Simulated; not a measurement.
**1T-CdCl2 bilayer (AA) in a perpendicular field**

What dipole does a perpendicular field induce in the 1T-CdCl2 bilayer (AA), and does the gap follow? A positive field points along +c.

Method: plane-wave DFT, PBE-D3(BJ), built-in PAW, in the first sound run; inputs show where later runs differ.

## (1) Set-up

The cell holds 6 atoms: 4 Cl and 2 Cd. Cell: a = 3.910 Å, b = 3.910 Å, c = 44.378 Å, α = 90.0°, β = 90.0°, γ = 120.0°. Regions: layer 1: 1T-CdCl2, 3 atoms (2 Cl and 1 Cd); layer 2: 1T-CdCl2, 3 atoms (2 Cl and 1 Cd). Vacuum lies along c.

## (2) Relaxing the slab

The starting cell is a guess, so the in-plane lattice and the atoms are relaxed first, with the slab cut off from its images along the normal.

File input.yaml:

```yaml
crystal:
  lattice:
    - [3.91, 0.0, 0.0]
    - [-1.955, 3.3861593288, 0.0]
    - [0.0, 0.0, 44.3777087662]
  atoms:
    - { symbol: Cl, position: [0.6666666667, 0.3333333333, 0.4247628038] }
    - { symbol: Cd, position: [0.0, 0.0, 0.4449176792] }
    - { symbol: Cl, position: [0.3333333333, 0.6666666667, 0.4650725546] }
    - { symbol: Cl, position: [0.6666666667, 0.3333333333, 0.5349274454] }
    - { symbol: Cd, position: [0.0, 0.0, 0.5550823208] }
    - { symbol: Cl, position: [0.3333333333, 0.6666666667, 0.5752371962] }
  periodic: [true, true, false]
kpoints:
  mp_grid: { grid: [12, 12, 1] }
hamiltonian:
  xc: pbe
  dispersion: d3bj
scf:
  occupations: { method: fermi_dirac, width: 0.05 }
  convergence: { dr2_threshold: 1.0e-09 }
relax:
  f_tol: 0.004
  max_steps: 90
  cell: {}
output:
  write_potential: true
  write_density: true
  volumetric_format: npy
```

Run with:

```bash
$ dft run input.yaml --threads 4 --pin off --max-ram 6144MiB --backend cpu --events-out ev --progress --plain --runs-dir out
```

Numbers of over 12 decimals in the logs are rounded to 6 here.

What it wrote:

```text
Warning: relax.cell: scf.convergence.dr2_threshold = 1e-9 eV is looser than the 2.15714073053e-10 eV advised for a relaxation that steers and ends on the stress (1e-10 eV for each atom of the cell: 6, times the square of relax.cell.stress_2d_tol = 0.05 N/m over 16.7 Å (the atoms' height at the walk's start and 5 Å past either face), 2.998e-2 GPa, over a crystal's default 0.05). What an SCF threshold leaves in a stress goes as its square root, and in the free energy as the threshold itself, and one threshold admits the most on a small cell: [figures from the program's tests cut] Set scf.convergence.dr2_threshold to 2.15714073053e-10 eV or tighter. [rest of the remark cut]
Engine: dft, x86_64-unknown-linux-gnu
Pseudopotentials: kind: paw
Pseudopotential: Cl, paw, valence charge 7, recommended cutoff 420 eV (normal), Cl.paw
Pseudopotential: Cd, paw, valence charge 20, recommended cutoff 420 eV (normal), Cd.paw
Functional definition: PBE
  parameter kappa = 0.804
  parameter beta = 0.066725
  exchange = pbe_x(kappa = kappa, mu = beta*pi^2/3)
  correlation = pbe_c(beta = beta)
Crystal: 6 atoms, lattice volume = 587.556 Å³
Basis set: ecut = 420 eV, 11645 PW (Γ), exchange–correlation on 54×54×600 points (8 copies of the dense FFT grid, shifted against one another)
Bands: 41, of which v1, the nominal top of the filled ones, is band 34 counted from 1 (33 counted from 0)
Symmetry: 12 space group operations
Space group: P-3m1 (ITA 164), of the structure as read, at distance tolerance 8.4e-5 Å
k-points: 19 of 144
Non-local potential: Cl, projectors of the file, l = 0: 2, l = 1: 2, l = 2: 2
Non-local potential: Cd, projectors of the file, l = 0: 3, l = 1: 2, l = 2: 2, l = 3: 1
PAW form: soft (Blöchl's): semilocal exchange-correlation on the pseudo side does not see the compensation charge
PAW one-centre angular grid: Cl, 110 points (default); XC on 64 Gauss nodes
PAW one-centre angular grid: Cd, 590 points (default); XC on 64 Gauss nodes
Initial density: superposition of atomic densities (neutral atoms: chi_scale 0, normalization atom), corrected by the library's trained network
Initial wavefunctions: pseudopotential atomic-orbital guess
Functional: x = pbe(κ = 0.804, μ = 0.219515), c = pbe(β = 0.066725)
SCF iter   1: F=—  HF=-20830.911050 eV  |F-HF|=—  |Δ(HF+E_count)|=         —  Δρ=7.95e-4  dr2=3.59e-3  ethr=1.77e-3  ⟨swp⟩=17.8  Hψ=5681  notcnv=0  defer=5
preconditioner: auto → Resta (q_TF=auto, 1.905 Å⁻¹)  ε∞=1.7  [insulator: Δε(μ)=3.663 eV  Ē_g=12.842 eV  σ=0.050 eV  W_gap=1.00  n_scr=68 (ndim 8)  ℏωp=11.0 eV  f_vac=0.774  D(μ)=0.00/eV (n_scr^D=0)  ε∞_Penn≈1.7  vacuum switching on, ρ_ref=1.2e-2 e/Å³]
SCF iter   2: F=—  HF=-20830.911825 eV  |F-HF|=—  |Δ(HF+E_count)|=   7.75e-4  Δρ=3.23e-4  dr2=5.05e-4  ethr=5.28e-6  ⟨swp⟩=4.0  Hψ=2570  notcnv=0  defer=45
SCF iter   3: F=—  HF=-20830.911947 eV  |F-HF|=—  |Δ(HF+E_count)|=   1.21e-4  Δρ=1.47e-4  dr2=9.57e-5  ethr=7.42e-7  ⟨swp⟩=3.4  Hψ=1500  notcnv=0  defer=45
SCF iter   4: F=—  HF=-20830.912082 eV  |F-HF|=—  |Δ(HF+E_count)|=   1.35e-4  Δρ=4.02e-5  dr2=2.37e-5  ethr=1.41e-7  ⟨swp⟩=3.6  Hψ=1696  notcnv=0  defer=45
SCF iter   5: F=—  HF=-20830.912095 eV  |F-HF|=—  |Δ(HF+E_count)|=   1.31e-5  Δρ=1.16e-5  dr2=1.04e-6  ethr=3.48e-8  ⟨swp⟩=2.7  Hψ=1309  notcnv=0  defer=45
SCF iter   6: F=—  HF=-20830.912058 eV  |F-HF|=—  |Δ(HF+E_count)|=   3.73e-5  Δρ=3.63e-6  dr2=7.57e-8  ethr=1.53e-9  ⟨swp⟩=3.3  Hψ=1607  notcnv=0  defer=46
SCF iter   7: F=—  HF=-20830.912058 eV  |F-HF|=—  |Δ(HF+E_count)|=   2.46e-7  Δρ=1.56e-6  dr2=1.12e-8  ethr=1.11e-10  ⟨swp⟩=3.2  Hψ=1755  notcnv=0  defer=46
SCF iter   8: F=-20830.912058 eV  HF=-20830.912058 eV  |F-HF|=3.64e-12  |Δ(HF+E_count)|=   4.37e-8  Δρ=2.48e-7  dr2=4.34e-10  ethr=1.47e-12  ⟨swp⟩=9.9  Hψ=6989  notcnv=0
SCF 1 converged in 8 iterations: F = -20830.912058 eV  dr2 = 4.34e-10
  greatest PAW one-centre occupation: 1.000 electrons in one spin orbital (limit 2), on the Cd atom at site 4 (counted from 0), in its partial waves of l = 0
relax step   1: F+E_penalty+E_count = -20830.91205804 eV  Δ(F+E_penalty+E_count) = +0.000e0 eV  max|allowed force component| = 3.929e0 eV/Å  Δτ_max = 0.0000 Å  P = +26.780 N/m  Ω = 587.556 Å³  fix = [c, alpha, beta]  reactions: c +0.000 N/m  (8 SCF iters, accepted)
Crystal: 6 atoms, lattice volume = 603.341 Å³
Basis set: ecut = 420 eV, 11933 PW (Γ), exchange–correlation on 54×54×600 points (8 copies of the dense FFT grid, shifted against one another)
Initial density: handed on by an earlier stage of this run
Initial wavefunctions: those handed on with the density
iter 1 solved again at ethr=1.36e-4 eV; its pass at ethr=3.10e-3 eV (dr2=9.26e-2 eV) is discarded
SCF iter   1: F=—  HF=-20833.562171 eV  |F-HF|=—  |Δ(HF+E_count)|=         —  Δρ=3.95e-3  dr2=9.33e-2  ethr=1.36e-4  ⟨swp⟩=3.7  Hψ=4999  notcnv=0
preconditioner: auto → Resta (q_TF=auto, 1.896 Å⁻¹)  ε∞=1.8  [insulator: Δε(μ)=3.651 eV  Ē_g=12.522 eV  σ=0.050 eV  W_gap=1.00  n_scr=68 (ndim 8)  ℏωp=10.9 eV  f_vac=0.768  D(μ)=0.00/eV (n_scr^D=0)  ε∞_Penn≈1.8  vacuum switching on, ρ_ref=1.1e-2 e/Å³]
SCF iter   2: F=—  HF=-20833.536784 eV  |F-HF|=—  |Δ(HF+E_count)|=   2.54e-2  Δρ=1.90e-3  dr2=9.95e-3  ethr=1.36e-4  ⟨swp⟩=3.6  Hψ=1206  notcnv=0
SCF iter   3: F=—  HF=-20833.536063 eV  |F-HF|=—  |Δ(HF+E_count)|=   7.20e-4  Δρ=5.13e-4  dr2=6.93e-4  ethr=1.46e-5  ⟨swp⟩=2.5  Hψ=1320  notcnv=0
SCF iter   4: F=—  HF=-20833.536186 eV  |F-HF|=—  |Δ(HF+E_count)|=   1.22e-4  Δρ=1.55e-4  dr2=1.99e-4  ethr=1.02e-6  ⟨swp⟩=3.3  Hψ=1624  notcnv=0
SCF iter   5: F=—  HF=-20833.536152 eV  |F-HF|=—  |Δ(HF+E_count)|=   3.32e-5  Δρ=4.07e-5  dr2=8.34e-6  ethr=2.93e-7  ⟨swp⟩=2.7  Hψ=1370  notcnv=0
SCF iter   6: F=—  HF=-20833.536161 eV  |F-HF|=—  |Δ(HF+E_count)|=   8.50e-6  Δρ=1.77e-5  dr2=2.55e-6  ethr=1.23e-8  ⟨swp⟩=3.7  Hψ=1840  notcnv=0
SCF iter   7: F=—  HF=-20833.536135 eV  |F-HF|=—  |Δ(HF+E_count)|=   2.63e-5  Δρ=5.17e-6  dr2=1.88e-7  ethr=3.74e-9  ⟨swp⟩=2.6  Hψ=1265  notcnv=0
SCF iter   8: F=—  HF=-20833.536135 eV  |F-HF|=—  |Δ(HF+E_count)|=   2.06e-8  Δρ=8.26e-7  dr2=4.70e-9  ethr=2.76e-10  ⟨swp⟩=3.1  Hψ=1500  notcnv=0  defer=2
SCF iter   9: F=-20833.536135 eV  HF=-20833.536135 eV  |F-HF|=1.75e-10  |Δ(HF+E_count)|=   4.58e-9  Δρ=3.71e-7  dr2=8.14e-10  ethr=1.47e-12  ⟨swp⟩=11.2  Hψ=6220  notcnv=0
SCF 2 converged in 9 iterations: F = -20833.536135 eV  dr2 = 8.14e-10
[...]
SCF iter   7: F=—  HF=-20834.394694 eV  |F-HF|=—  |Δ(HF+E_count)|=   3.79e-5  Δρ=3.03e-6  dr2=4.22e-8  ethr=1.61e-9  ⟨swp⟩=2.6  Hψ=1397  notcnv=0  defer=2
SCF iter   8: F=—  HF=-20834.394694 eV  |F-HF|=—  |Δ(HF+E_count)|=   3.63e-8  Δρ=8.44e-7  dr2=3.19e-9  ethr=6.20e-11  ⟨swp⟩=2.8  Hψ=1615  notcnv=0  defer=2
SCF iter   9: F=-20834.394694 eV  HF=-20834.394694 eV  |F-HF|=7.64e-11  |Δ(HF+E_count)|=   4.89e-9  Δρ=1.75e-7  dr2=2.73e-10  ethr=1.47e-12  ⟨swp⟩=10.9  Hψ=5823  notcnv=0
SCF 3 converged in 9 iterations: F = -20834.394694 eV  dr2 = 2.73e-10
relax step   3: F+E_penalty+E_count = -20834.39469384 eV  Δ(F+E_penalty+E_count) = -8.586e-1 eV  max|allowed force component| = 7.823e-1 eV/Å  Δτ_max = 0.1944 Å  P = +2.541 N/m  Ω = 603.227 Å³  energy of the carried Pulay correction = -7.803e-4 eV  fix = [c, alpha, beta]  reactions: c +0.000 N/m  (9 SCF iters, accepted)
[...]
relax step   4: F+E_penalty+E_count = -20834.58937621 eV  Δ(F+E_penalty+E_count) = -1.947e-1 eV  max|allowed force component| = 2.624e-1 eV/Å  Δτ_max = 0.1941 Å  P = -0.087 N/m  Ω = 600.873 Å³  energy of the carried Pulay correction = -6.644e-4 eV  fix = [c, alpha, beta]  reactions: c -0.000 N/m  (9 SCF iters, accepted)
[...]
relax step   5: F+E_penalty+E_count = -20834.66796737 eV  Δ(F+E_penalty+E_count) = -7.859e-2 eV  max|allowed force component| = 8.144e-2 eV/Å  Δτ_max = 0.1946 Å  P = -0.884 N/m  Ω = 594.691 Å³  energy of the carried Pulay correction = -3.579e-4 eV  fix = [c, alpha, beta]  reactions: c -0.000 N/m  (9 SCF iters, accepted)
[...]
relax step   6: F+E_penalty+E_count = -20834.70317182 eV  Δ(F+E_penalty+E_count) = -3.520e-2 eV  max|allowed force component| = 1.188e-1 eV/Å  Δτ_max = 0.1913 Å  P = -0.991 N/m  Ω = 579.271 Å³  energy of the carried Pulay correction = +4.210e-4 eV  fix = [c, alpha, beta]  reactions: c -0.000 N/m  (10 SCF iters, accepted)
[...]
relax step   7: F+E_penalty+E_count = -20834.71223986 eV  Δ(F+E_penalty+E_count) = -9.068e-3 eV  max|allowed force component| = 9.105e-2 eV/Å  Δτ_max = 0.0987 Å  P = +0.504 N/m  Ω = 568.744 Å³  energy of the carried Pulay correction = +9.646e-4 eV  fix = [c, alpha, beta]  reactions: c +0.000 N/m  (9 SCF iters, accepted)
[...]
relax step   8: F+E_penalty+E_count = -20834.71481010 eV  Δ(F+E_penalty+E_count) = -2.570e-3 eV  max|allowed force component| = 2.353e-3 eV/Å  Δτ_max = 0.0143 Å  P = +0.009 N/m  Ω = 569.900 Å³  energy of the carried Pulay correction = +9.045e-4 eV  fix = [c, alpha, beta]  reactions: c +0.000 N/m  (7 SCF iters, accepted)
Initial wavefunctions: pseudopotential atomic-orbital guess (no wavefunctions were taken with the density)
iter 1 solved again at ethr=2.92e-6 eV; its pass at ethr=3.10e-3 eV (dr2=1.98e-3 eV) is discarded
SCF iter   1: F=—  HF=-20834.714064 eV  |F-HF|=—  |Δ(HF+E_count)|=         —  Δρ=2.98e-5  dr2=8.41e-7  ethr=2.92e-6  ⟨swp⟩=4.7  Hψ=8159  notcnv=0
eigensolver tolerance schedule: the retry pair's looser diagonalisation over-reported the residual by 2358.07 of it (diagonalisation noise at an unbounded share of the residual, at the tolerance the schedule requests for it); recorded, not acted on — ethr = c·dr2/N_el stays at c = 1.0e-1
preconditioner: auto → Resta (q_TF=auto, 1.914 Å⁻¹)  ε∞=1.8  [insulator: Δε(μ)=3.763 eV  Ē_g=12.275 eV  σ=0.050 eV  W_gap=1.00  n_scr=56 (ndim 8)  ℏωp=11.2 eV  f_vac=0.732  D(μ)=0.00/eV (n_scr^D=0)  ε∞_Penn≈1.8  vacuum switching on, ρ_ref=1.1e-2 e/Å³]
SCF iter   2: F=—  HF=-20834.714034 eV  |F-HF|=—  |Δ(HF+E_count)|=   3.03e-5  Δρ=1.36e-5  dr2=2.08e-7  ethr=1.24e-9  ⟨swp⟩=4.3  Hψ=2499  notcnv=0
SCF iter   3: F=—  HF=-20834.714034 eV  |F-HF|=—  |Δ(HF+E_count)|=   1.91e-7  Δρ=3.57e-6  dr2=1.32e-8  ethr=3.06e-10  ⟨swp⟩=2.6  Hψ=1291  notcnv=0
SCF iter   4: F=—  HF=-20834.714034 eV  |F-HF|=—  |Δ(HF+E_count)|=   1.33e-8  Δρ=4.46e-7  dr2=1.21e-9  ethr=1.95e-11  ⟨swp⟩=2.6  Hψ=1577  notcnv=0
SCF iter   5: F=-20834.714034 eV  HF=-20834.714034 eV  |F-HF|=1.53e-10  |Δ(HF+E_count)|=  1.31e-10  Δρ=2.11e-7  dr2=1.33e-10  ethr=1.47e-12  ⟨swp⟩=19.9  Hψ=6392  notcnv=0
SCF 9 converged in 5 iterations: F = -20834.714034 eV  dr2 = 1.33e-10
relax step   9: F+E_penalty+E_count = -20834.71403435 eV  Δ(F+E_penalty+E_count) = +7.758e-4 eV  max|allowed force component| = 2.426e-3 eV/Å  Δτ_max = 0.0000 Å  P = +0.004 N/m  Ω = 569.900 Å³  fix = [c, alpha, beta]  reactions: c +0.000 N/m  stress off target by 4.27e-3 N/m on what of the cell is left free  SCF on the basis re-selected at this cell (its energy is not comparable with the rows above)  (5 SCF iters)
basis re-selected at this cell: Δ(F+E_penalty+E_count) = +7.758e-4 eV, ΔP = -0.005 N/m vs the last step (what re-selecting the basis moved, of the pressure what is left beyond the Pulay correction that the steps carried, after the strain that the cell walked since its last selection, with what the two solves' SCF thresholds leave and, on support functions, any second-order correction that the steps lacked; it is no m [...]
SCF converged after 5 iterations
Free energy (F): -20834.714034 eV
Harris-Foulkes:  -20834.714034 eV  (|F-HF|=1.53e-10)
Internal energy: -20834.714034 eV  (E = F + TS)
E sigma→0 (E₀):  -20834.714034 eV
Fermi energy:    -6.002454 eV
--- Per-component energies (eV) ---
  E_band       = -1934.811707
  E_kinetic    = 1652.633720
  E_local      = -254204.634008  (includes V_loc(G=0)·N_el)
  E_nonlocal   = 185.007112
  E_hartree    = 126217.097914
  E_xc         = -779.836033
  E_vxc        = -928.472599  (∫ρ·V_xc dr)
  E_paw        = -10807.323772  (= ΣΔE_a)
  E_vpaw       = -1073.539412  (= ΣTr[D̂ρ^β])
  E_aug_tail   = 0.000387  (compensation charges beyond the density's cutoff)
  E_ewald      = 116903.571762
  E_disp       = -1.231116  (pairwise vdW)
  E_smearing   = -0.000000  (= −TS)
  E_closure    = -0.000000  (closes the sum)
  Σ components = -20834.714034   (vs F -20834.714034, Δ=0.00e0)
--- Forces (eV/Å), atoms counted from 1 ---
  atom   1  Cl    -0.00000000    -0.00000000    -0.00092573
  atom   2  Cd     0.00000000     0.00000000    -0.00054808
  atom   3  Cl     0.00000000     0.00000000     0.00242614
  atom   4  Cl    -0.00000000    -0.00000000    -0.00242614
  atom   5  Cd    -0.00000000    -0.00000000     0.00054808
  atom   6  Cl     0.00000000     0.00000000     0.00092573
  max |Σ_I F_I| component: 4.63e-17 eV/Å
--- 2D stress c σ (N/m, compression-positive) ---
        0.004266      -0.000000       0.000000
       -0.000000       0.004266      -0.000000
        0.000000      -0.000000       0.000000
  P = ½ c Tr σ = 0.0043 N/m
--- Band table (eV; the first three rows and the last of 19) ---
  k-point 0: bands = [... 30 lower, -8.0377, -8.0377, -7.9824, -7.9824, -4.2197, -3.7112, -1.7298 (-1.7298°), -1.6597 (-1.6597°), ... 3 higher]
  k-point 1: bands = [... 30 lower, -8.1587, -8.1330, -8.0498, -7.9886, -4.0038, -3.5724, -1.4945 (-1.4945°), -1.4254 (-1.4254°), ... 3 higher]
  k-point 2: bands = [... 30 lower, -8.4958, -8.1857, -8.0756, -8.0002, -3.5188, -3.2728, -0.9789 (-0.9789°), -0.8881 (-0.8881°), ... 3 higher]
  k-point 18: bands = [... 30 lower, -8.4432, -8.4432, -8.1382, -8.1382, -2.7417, -2.5586, 0.3697, 0.3697, ... 3 higher]
  ° read free of the cell's end (the report's vacuum.weakly_bound_levels)
--- Relaxed structure (8 steps of the walk, 8 accepted, 1 SCFs on fresh bases) ---
  F+E_penalty+E_count = -20834.71403435 eV   max|allowed force component| = 2.426e-3 eV/Å   (the final SCF, on the basis selected at the relaxed cell)
  cell:  # Å, volume = 569.8995 Å³
    - [3.850804, 0, 0]
    - [-1.925402, 3.334894, 0]
    - [0, 0, 44.3777087662]
  atoms:
    - { symbol: Cl, position: [0.666667, 0.333333, 0.401046] }
    - { symbol: Cd, position: [0, 0, 0.433809] }
    - { symbol: Cl, position: [0.333333, 0.666667, 0.466390] }
    - { symbol: Cl, position: [0.666667, 0.333333, 0.533610] }
    - { symbol: Cd, position: [0, 0, 0.566191] }
    - { symbol: Cl, position: [0.333333, 0.666667, 0.598954] }
```

The job ended after 42 s (4 threads of AMD EPYC 7R13 (Zen 3), shared host; peak memory 1.2 GiB; 2.7 min of CPU time).

The steps of the relaxation:

| step | energy less that of the first step (eV) | largest force component (eV/Å) | volume (Å³) |
| --- | --- | --- | --- |
| 1 | 0.0000 | 3.9292 | 587.56 |
| 2 | -2.6241 | 1.9626 | 603.34 |
| 3 | -3.4826 | 0.7823 | 603.23 |
| 4 | -3.6773 | 0.2624 | 600.87 |
| 5 | -3.7559 | 0.0814 | 594.69 |
| 6 | -3.7911 | 0.1188 | 579.27 |
| 7 | -3.8002 | 0.0911 | 568.74 |
| 8 | -3.8028 | 0.0024 | 569.90 |
| 9* | -3.8020 | 0.0024 | 569.90 |

Relaxation steps marked * repeat the geometry before them on a plane-wave basis chosen anew for their cell, so energy and pressure can jump there.

The run keeps the 12 symmetry operations that it works with, so distortions that break them were not tested.

| cell as run | before | after | change |
| --- | --- | --- | --- |
| a (Å) | 3.910 | 3.851 | -1.5 % |
| b (Å) | 3.910 | 3.851 | -1.5 % |

The atoms that moved most (Å, along periodic axes as changes of fractional coordinates times the final cell, across vacuum about the mean position):

| atom | dx | dy | dz | length |
| --- | --- | --- | --- | --- |
| Cl1 | 0.000 | 0.000 | -1.052 | 1.052 |
| Cl6 | 0.000 | 0.000 | 1.052 | 1.052 |
| Cd5 | 0.000 | 0.000 | 0.493 | 0.493 |
| Cd2 | 0.000 | 0.000 | -0.493 | 0.493 |
| Cl3 | 0.000 | 0.000 | 0.058 | 0.058 |
| Cl4 | 0.000 | 0.000 | -0.058 | 0.058 |

Final coordinates:

```xyz
6
Lattice="3.8508 0.0000 0.0000 -1.9254 3.3349 0.0000 0.0000 0.0000 44.3777" Properties=species:S:1:pos:R:3
Cl    1.9254    1.1116   17.7975
Cd    0.0000    0.0000   19.2515
Cl    0.0000    2.2233   20.6973
Cl    1.9254    1.1116   23.6804
Cd    0.0000    0.0000   25.1263
Cl    0.0000    2.2233   26.5802
```

This step gave:

* gap on the k-mesh: 3.763 eV

The lattice constant a goes from 3.910 to 3.851 Å.

(Part 1 of 3 ends here.)

[Logs are printed without paths, hosts, clocks, repeated set-up lines and the standing remarks that a program may print on its own settings, such as how far it seeks lower states.]

[Hosts, paths, dates, database ids (printed as entryN), source tags and the programs' standing remarks are cut or masked in the printed files.]

[Maps of the electrostatic potential energy from the program leave out the sawtooth potential of an applied field or a dipole correction, so their vacuum need not be flat; planar profiles and work functions include it.]
